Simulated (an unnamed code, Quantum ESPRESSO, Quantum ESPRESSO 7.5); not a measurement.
# Ballistic transmission: vacuum gap of 5.0 Å between two V(110) faces

Aim: the zero-bias transmission with pwcond for this junction: vacuum gap of 5.0 Å between two V(110) faces.

Calculated with Quantum ESPRESSO 7.5; plane-wave DFT, PBE, GBRV ultrasoft pseudopotentials (cross-check by the unnamed code with PAW datasets).

### 1. The structure

The cell holds 16 atoms: 16 V. Cell: a = 2.990 Å, b = 2.589 Å, c = 36.714 Å, α = 90.0°, β = 90.0°, γ = 54.7°. It derives from V. Regions: left lead, 8 atoms (8 V); right lead, 8 atoms (8 V). The structure is stacked along c, and the current runs across the ab planes.

This run has no spin polarisation, although V can carry a moment. A spin-polarised state was not tried and may lie lower.

### 2. SCF with pw.x

One periodic cell holds a stretch of lead, the junction and more lead; the atoms stay as built.

scf.in

```
&control
  prefix = 'scf'
  outdir = './out'
  pseudo_dir = './pseudo'
  calculation = 'scf'
  tprnfor = .true.
/
&system
  ibrav = 0
  nat = 16
  ntyp = 1
  ecutwfc = 40
  ecutrho = 200
  occupations = 'smearing'
  smearing = 'mv'
  degauss = 0.01
/
&electrons
  conv_thr = 1e-07
  mixing_beta = 0.25
  electron_maxstep = 120
  mixing_mode = 'local-TF'
/
ATOMIC_SPECIES
  V   50.9415  v_pbe_v1.4.uspp.F.UPF
CELL_PARAMETERS angstrom
  2.99000000000000 0.00000000000000 0.00000000000000
  1.49500000000000 2.11424927574778 0.00000000000000
  0.00000000000000 0.00000000000000 36.71373913621666
ATOMIC_POSITIONS crystal
  V   0.000000000000 0.000000000000 0.000000000000
  V   0.500000000000 0.000000000000 0.057587413472
  V   0.000000000000 0.000000000000 0.115174826944
  V   0.500000000000 0.000000000000 0.172762240417
  V   0.000000000000 0.000000000000 0.230349653889
  V   0.500000000000 0.000000000000 0.287937067361
  V   0.000000000000 0.000000000000 0.345524480833
  V   0.500000000000 0.000000000000 0.403111894305
  V   0.000000000000 0.000000000000 0.539300692222
  V   0.500000000000 0.000000000000 0.596888105695
  V   0.000000000000 0.000000000000 0.654475519167
  V   0.500000000000 0.000000000000 0.712062932639
  V   0.000000000000 0.000000000000 0.769650346111
  V   0.500000000000 0.000000000000 0.827237759583
  V   0.000000000000 0.000000000000 0.884825173056
  V   0.500000000000 0.000000000000 0.942412586528
K_POINTS automatic
  10 11 1 0 0 0
```

Launch:

```console
$ OMP_NUM_THREADS=1 mpirun -n 4 pw.x -nk 4 -in scf.in > scf.out
```

Output:

```text
Program PWSCF v.7.5 starts
[citation notice left out]

     Parallel version (MPI & OpenMP), running on       4 processor cores
     Number of MPI processes:                 4
     Threads/MPI process:                     1

     MPI processes distributed on     1 nodes
[...]
Current dimensions of program PWSCF are:
     Max number of different atomic species (ntypx) = 10
     Max number of k-points (npk) =  40000
     Max angular momentum in pseudopotentials (lmaxx) =  4
     Message from routine setup:
     using ibrav=0 with symmetry is DISCOURAGED, use correct ibrav instead

     K-points division:     npool     =       4
     Subspace diagonalization in iterative solution of the eigenvalue problem:
     a serial algorithm will be used

     G-vector sticks info
     --------------------
     sticks:   dense  smooth     PW     G-vecs:    dense   smooth      PW
     Sum         353     283     99                74393    53469   11393

     Using Slab Decomposition

     bravais-lattice index     =            0
     lattice parameter (alat)  =       5.6503  a.u.
     unit-cell volume          =    1566.2194 (a.u.)^3
     number of atoms/cell      =           16
     number of atomic types    =            1
     number of electrons       =       208.00
     number of Kohn-Sham states=          125
     kinetic-energy cutoff     =      40.0000  Ry
     charge density cutoff     =     200.0000  Ry
     scf convergence threshold =      1.0E-07
     mixing beta               =       0.2500
     number of iterations used =            8  local-TF  mixing
     Exchange-correlation=  SLA  PW   PBX  PBC
                           (   1   4   3   4   0   0   0)

     celldm(1)=   5.650281  celldm(2)=   0.000000  celldm(3)=   0.000000
     celldm(4)=   0.000000  celldm(5)=   0.000000  celldm(6)=   0.000000

     crystal axes: (cart. coord. in units of alat)
               a(1) = (   1.000000   0.000000   0.000000 )
               a(2) = (   0.500000   0.707107   0.000000 )
               a(3) = (   0.000000   0.000000  12.278843 )

     reciprocal axes: (cart. coord. in units 2 pi/alat)
               b(1) = (  1.000000 -0.707107  0.000000 )
               b(2) = (  0.000000  1.414214  0.000000 )
               b(3) = (  0.000000  0.000000  0.081441 )

     PseudoPot. # 1 for V  read from file:
     ./pseudo/v_pbe_v1.4.uspp.F.UPF
     Pseudo is Ultrasoft + core correction, Zval = 13.0
     Generated by new atomic code, or converted to UPF format
     Using radial grid of  853 points,  6 beta functions with:
                l(1) =   0
                l(2) =   0
                l(3) =   1
                l(4) =   1
                l(5) =   2
                l(6) =   2
     Q(r) pseudized with  8 coefficients,  rinner =    1.100   1.100   1.100
                                                       1.100   1.100

     atomic species   valence    mass     pseudopotential
     V                13.00    50.94150     V ( 1.00)

      4 Sym. Ops. (no inversion) found

   Cartesian axes

     site n.     atom                  positions (alat units)
         1        V      tau(   1) = (   0.0000000   0.0000000   0.0000000  )
         2        V      tau(   2) = (   0.5000000   0.0000000   0.7071068  )
         3        V      tau(   3) = (   0.0000000   0.0000000   1.4142136  )
         4        V      tau(   4) = (   0.5000000   0.0000000   2.1213203  )
         5        V      tau(   5) = (   0.0000000   0.0000000   2.8284271  )
         6        V      tau(   6) = (   0.5000000   0.0000000   3.5355339  )
         7        V      tau(   7) = (   0.0000000   0.0000000   4.2426407  )
         8        V      tau(   8) = (   0.5000000   0.0000000   4.9497475  )
         9        V      tau(   9) = (   0.0000000   0.0000000   6.6219883  )
        10        V      tau(  10) = (   0.5000000   0.0000000   7.3290951  )
        11        V      tau(  11) = (   0.0000000   0.0000000   8.0362018  )
        12        V      tau(  12) = (   0.5000000   0.0000000   8.7433086  )
        13        V      tau(  13) = (   0.0000000   0.0000000   9.4504154  )
        14        V      tau(  14) = (   0.5000000   0.0000000  10.1575222  )
        15        V      tau(  15) = (   0.0000000   0.0000000  10.8646290  )
        16        V      tau(  16) = (   0.5000000   0.0000000  11.5717357  )

     number of k points=    56  Marzari-Vanderbilt smearing, width (Ry)=  0.0100
                       cart. coord. in units 2pi/alat
        k(    1) = (   0.0000000   0.0000000   0.0000000), wk =   0.0181818
        k(    2) = (   0.0000000   0.1285649   0.0000000), wk =   0.0363636
        k(    3) = (   0.0000000   0.2571297   0.0000000), wk =   0.0363636
        k(    4) = (   0.0000000   0.3856946   0.0000000), wk =   0.0363636
        k(    5) = (   0.0000000   0.5142595   0.0000000), wk =   0.0363636
        k(    6) = (   0.0000000   0.6428243   0.0000000), wk =   0.0363636
        k(    7) = (   0.1000000  -0.0707107   0.0000000), wk =   0.0363636
        k(    8) = (   0.1000000   0.0578542   0.0000000), wk =   0.0363636
        k(    9) = (   0.1000000   0.1864191   0.0000000), wk =   0.0363636
        k(   10) = (   0.1000000   0.3149839   0.0000000), wk =   0.0363636
[...]
k(   56) = (  -0.5000000   0.9963777   0.0000000), wk =   0.0363636

     Dense  grid:    74393 G-vectors     FFT dimensions: (  25,  24, 320)

     Smooth grid:    53469 G-vectors     FFT dimensions: (  24,  20, 288)

     Estimated max dynamical RAM per process >     345.91 MB

     Estimated total dynamical RAM >       1.30 GB

     Check: negative core charge=   -0.000007

     Initial potential from superposition of free atoms

     starting charge     207.9804, renormalised to     208.0000

     negative rho (up, down):  1.039E-02 0.000E+00
     Starting wfcs are  160 randomized atomic wfcs

     total cpu time spent up to now is       13.0 secs

     per-process dynamical memory:   265.5 Mb

     Self-consistent Calculation

     iteration #  1     ecut=    40.00 Ry     beta= 0.25
     Davidson diagonalization with overlap
     ethr =  1.00E-02,  avg # of iterations =  2.9

     negative rho (up, down):  1.239E-02 0.000E+00

     total cpu time spent up to now is       46.8 secs

     total energy              =   -2321.16726315 Ry
     estimated scf accuracy    <      62.93178302 Ry

     iteration #  2     ecut=    40.00 Ry     beta= 0.25
[...]
negative rho (up, down):  1.486E-02 0.000E+00

[...]
total energy              =   -2321.10362635 Ry
[...]
-21.8929 -21.8928 -21.8819 -21.8818 -21.8804 -21.8802 -21.8772 -21.8760
   -21.8746 -21.8744 -21.8737 -21.8736 -21.8576 -21.8525 -21.8471 -21.8293
     8.9300   9.0352   9.2018   9.4356   9.7054  10.0544  10.3984  10.8137
    11.1550  11.5397  11.7808  12.0106  12.1103  12.1820  12.1997  12.2056
    14.3079  14.3296  14.3345  14.3727  14.4362  14.5246  14.6323  14.7516
    14.8809  14.9963  15.0153  15.0284  15.1127  15.1173  15.1509  15.1696
    15.2790  15.2825  15.3911  15.4024  15.4160  15.4642  15.4752  15.4802
    15.5061  15.5164  15.5183  15.5473  15.5557  15.5559  15.6528  15.6559
    15.6801  15.8136  15.8189  15.8856  15.9083  16.1016  16.3524  16.6403
    16.6715  16.7024  16.7227  16.7691  16.7954

          k = 0.0000 0.2571 0.0000 (  6706 PWs)   bands (ev):

   -48.6548 -48.6548 -48.4794 -48.4792 -48.4668 -48.4563 -48.4399 -48.4211
   -48.4035 -48.3835 -48.3632 -48.3437 -48.3229 -48.3060 -48.2951 -48.2880
   -22.7291 -22.7290 -22.6458 -22.6116 -22.5638 -22.5081 -22.4457 -22.3756
   -22.3236 -22.3236 -22.3096 -22.2868 -22.2775 -22.2280 -22.2065 -22.1969
   -22.1811 -22.1695 -22.1630 -22.1405 -22.1339 -22.1287 -22.1219 -22.1111
   -22.1059 -22.1010 -22.0978 -22.0814 -22.0505 -22.0330 -22.0329 -22.0232
   -22.0201 -22.0198 -22.0187 -22.0164 -22.0131 -22.0110 -21.9911 -21.9880
   -21.9614 -21.9447 -21.9369 -21.9203 -21.9093 -21.8956 -21.8552 -21.8304
     9.8466   9.9436  10.0973  10.3107  10.5568  10.8693  11.1786  11.5429
    11.8474  12.1844  12.4027  12.6095  12.6844  12.7175  12.7262  12.7349
    14.2889  14.3058  14.3440  14.3531  14.3976  14.4497  14.5659  14.8645
    14.9693  15.0825  15.0948  15.1045  15.1310  15.1576  15.1910  15.2361
    15.2844  15.3043  15.3282  15.3547  15.3843  15.3961  15.4078  15.4273
    15.4526  15.4677  15.5296  15.5382  15.5479  15.6107  15.6258  15.6373
    15.7877  15.8952  15.9589  15.9605  15.9629  16.0576  16.1654  16.2754
    16.4041  16.4208  16.4280  16.4425  16.4668

          k = 0.0000 0.3857 0.0000 (  6766 PWs)   bands (ev):

   -48.6050 -48.6050 -48.4273 -48.4273 -48.4110 -48.4019 -48.3869 -48.3700
   -48.3544 -48.3362 -48.3175 -48.2998 -48.2805 -48.2650 -48.2551 -48.2487
   -22.6678 -22.6678 -22.5672 -22.5408 -22.5083 -22.5045 -22.5003 -22.4640
   -22.4248 -22.4145 -22.4145 -22.3930 -22.3719 -22.3545 -22.3530 -22.3491
   -22.3424 -22.3346 -22.3332 -22.3018 -22.2914 -22.2744 -22.2716 -22.2715
   -22.2550 -22.2314 -22.2007 -22.1976 -22.1949 -22.1923 -22.1921 -22.1878
   -22.1696 -22.1665 -22.1373 -22.1207 -22.1052 -22.0753 -22.0639 -22.0444
   -22.0189 -22.0057 -22.0015 -21.9900 -21.9473 -21.8950 -21.8555 -21.8319
    11.0408  11.1265  11.2621  11.4435  11.6499  11.8930  12.1262  12.3649
    12.5579  12.7324  12.8525  12.8844  12.9217  12.9351  12.9945  12.9987
    13.3267  13.3449  13.4084  13.5417  13.6919  13.9176  14.0300  14.3078
    14.4142  14.6701  14.6727  14.7411  14.7982  14.8589  14.9401  15.0116
    15.0223  15.0749  15.1109  15.2295  15.2802  15.4726  15.5039  15.7306
    15.9786  15.9852  16.0539  16.1500  16.1673  16.1974  16.2573  16.2727
    16.2978  16.2982  16.3034  16.3378  16.3378  16.3647  16.4479  16.6086
    16.6406  16.6621  16.6658  16.7219  16.8212

          k = 0.0000 0.5143 0.0000 (  6750 PWs)   bands (ev):

   -48.5591 -48.5591 -48.3797 -48.3797 -48.3591 -48.3512 -48.3377 -48.3226
   -48.3088 -48.2922 -48.2752 -48.2590 -48.2412 -48.2271 -48.2182 -48.2124
   -22.7202 -22.7202 -22.5998 -22.5998 -22.5890 -22.5869 -22.5786 -22.5676
   -22.5492 -22.5280 -22.5076 -22.4971 -22.4971 -22.4928 -22.4869 -22.4711
   -22.4664 -22.4480 -22.4479 -22.3881 -22.3829 -22.3816 -22.3771 -22.3590
   -22.3484 -22.3457 -22.3385 -22.3355 -22.3138 -22.2986 -22.2820 -22.2497
   -22.2450 -22.2161 -22.1856 -22.1827 -22.1517 -22.1232 -22.1198 -22.0933
   -22.0752 -22.0634 -22.0604 -22.0014 -21.9439 -21.8933 -21.8556 -21.8334
    11.8395  11.9197  12.0460  12.2089  12.3900  12.5298  12.5715  12.5790
    12.5908  12.6199  12.6575  12.6758  12.7330  12.7388  12.7859  12.8310
    12.8387  12.8934  12.9051  12.9589  13.1119  13.2855  13.4485  13.6648
    13.8752  14.1478  14.2964  14.3743  14.4031  14.5039  14.6851  14.7088
    14.9180  14.9746  15.2010  15.2645  15.4711  15.5213  15.8766  15.8994
    16.1351  16.2513  16.5375  16.5390  16.6305  16.6363  16.6618  16.8030
    16.8172  17.0034  17.0049  17.0093  17.1992  17.2568  17.3177  17.3679
    17.4624  17.4819  17.5237  17.6148  17.6459

          k = 0.0000 0.6428 0.0000 (  6694 PWs)   bands (ev):

   -48.5317 -48.5317 -48.3514 -48.3514 -48.3280 -48.3207 -48.3081 -48.2942
   -48.2814 -48.2659 -48.2499 -48.2346 -48.2178 -48.2044 -48.1962 -48.1907
   -22.8382 -22.8382 -22.7216 -22.7146 -22.7020 -22.6876 -22.6661 -22.6391
   -22.6115 -22.5824 -22.5681 -22.5668 -22.5509 -22.5458 -22.5458 -22.5227
   -22.4941 -22.4699 -22.4556 -22.4433 -22.4408 -22.4390 -22.4275 -22.4196
   -22.4088 -22.3876 -22.3855 -22.3623 -22.3442 -22.3299 -22.2968 -22.2952
   -22.2625 -22.2374 -22.2284 -22.1967 -22.1776 -22.1642 -22.1372 -22.1187
   -22.1160 -22.1065 -22.0547 -21.9972 -21.9412 -21.8922 -21.8557 -21.8342
    11.9933  12.0687  12.1877  12.2052  12.2086  12.2598  12.2651  12.3398
    12.3476  12.3605  12.4583  12.4943  12.5098  12.5900  12.6628  12.6837
    12.7318  12.8212  12.8227  12.8912  12.9022  12.9229  13.1574  13.4539
    13.7756  14.0852  14.1433  14.1666  14.3019  14.4915  14.5254  14.7356
    14.9531  15.0337  15.3738  15.3775  15.7560  15.8485  16.1666  16.2838
    16.6034  16.6461  16.6819  16.7642  16.7986  16.9054  16.9985  17.0162
    17.0486  17.0604  17.1332  17.3179  17.3400  17.4804  17.4935  17.5891
    17.6983  17.9158  18.0185  18.2236  18.3003

[...]
the Fermi energy is    15.1672 ev

!    total energy              =   -2321.05423994 Ry
     estimated scf accuracy    <       0.00000010 Ry
     smearing contrib. (-TS)   =       0.00263698 Ry
     internal energy E=F+TS    =   -2321.05687691 Ry

     The total energy is F=E-TS. E is the sum of the following terms:
     one-electron contribution =   -2507.43001678 Ry
     hartree contribution      =    1341.56550687 Ry
     xc contribution           =    -314.17957788 Ry
     ewald contribution        =    -841.01278913 Ry

     convergence has been achieved in  20 iterations

     negative rho (up, down):  1.733E-02 0.000E+00

     Forces acting on atoms (cartesian axes, Ry/au):

     atom    1 type  1   force =     0.00000000    0.00000000    0.00005653
     atom    2 type  1   force =     0.00000000    0.00000000    0.00036584
     atom    3 type  1   force =     0.00000000    0.00000000   -0.00132659
     atom    4 type  1   force =     0.00000000    0.00000000    0.00082937
     atom    5 type  1   force =     0.00000000    0.00000000    0.00065460
     atom    6 type  1   force =     0.00000000    0.00000000    0.00195010
     atom    7 type  1   force =     0.00000000    0.00000000    0.01171784
     atom    8 type  1   force =     0.00000000    0.00000000   -0.00618882
     atom    9 type  1   force =     0.00000000    0.00000000    0.00619032
     atom   10 type  1   force =     0.00000000    0.00000000   -0.01171811
     atom   11 type  1   force =     0.00000000    0.00000000   -0.00194861
     atom   12 type  1   force =     0.00000000    0.00000000   -0.00065763
     atom   13 type  1   force =     0.00000000    0.00000000   -0.00082648
     atom   14 type  1   force =     0.00000000    0.00000000    0.00132385
     atom   15 type  1   force =     0.00000000    0.00000000   -0.00036468
     atom   16 type  1   force =     0.00000000    0.00000000   -0.00005752

     Total force =     0.019101     Total SCF correction =     0.001081

[...]
=------------------------------------------------------------------------------=
   JOB DONE.
=------------------------------------------------------------------------------=
```

The job ended after 10 min (4 MPI ranks of Arm Neoverse V2, shared host; peak memory 1.5 GiB; 42 min of CPU time).

Read from the output:

* free energy: -31579.5517 eV
* Fermi energy: 15.17 eV

The program's own clock; routines nest. Time by routine:

| routine | wall time (s) | calls |
| --- | --- | --- |
| PWSCF | 626.9 | 1 |
| electrons | 608 | 1 |
| c_bands | 540.3 | 20 |
| cegterg | 484.1 | 280 |
| h_psi | 258.6 | 1167 |
| fftw | 156 | 188764 |
| vloc_psi | 143.8 | 1167 |
| calbec | 86 | 1503 |
| sum_band | 63.58 | 20 |
| add_vuspsi | 56.16 | 1167 |
| s_psi | 56.08 | 1167 |
| h_psi:calbec | 55.92 | 1167 |
| cdiaghg | 20.14 | 1153 |
| init_run | 12.95 | 1 |

The run needed 20 iterations to bring the estimated error under 1e-07 Ry; the largest force on any atom, held or free, is 0.30 eV/Å.

(Part 1 of 4 ends here.)

[Logs are printed without paths, hosts, clocks, repeated set-up lines and the standing remarks that a program may print on its own settings, such as how far it seeks lower states.]

[Hosts, paths, dates, database ids (printed as entryN), source tags and the programs' standing remarks are cut or masked in the printed files.]

[Maps of the electrostatic potential energy from the unnamed code leave out the sawtooth potential of an applied field or a dipole correction, so their vacuum need not be flat; planar profiles and work functions include it.]
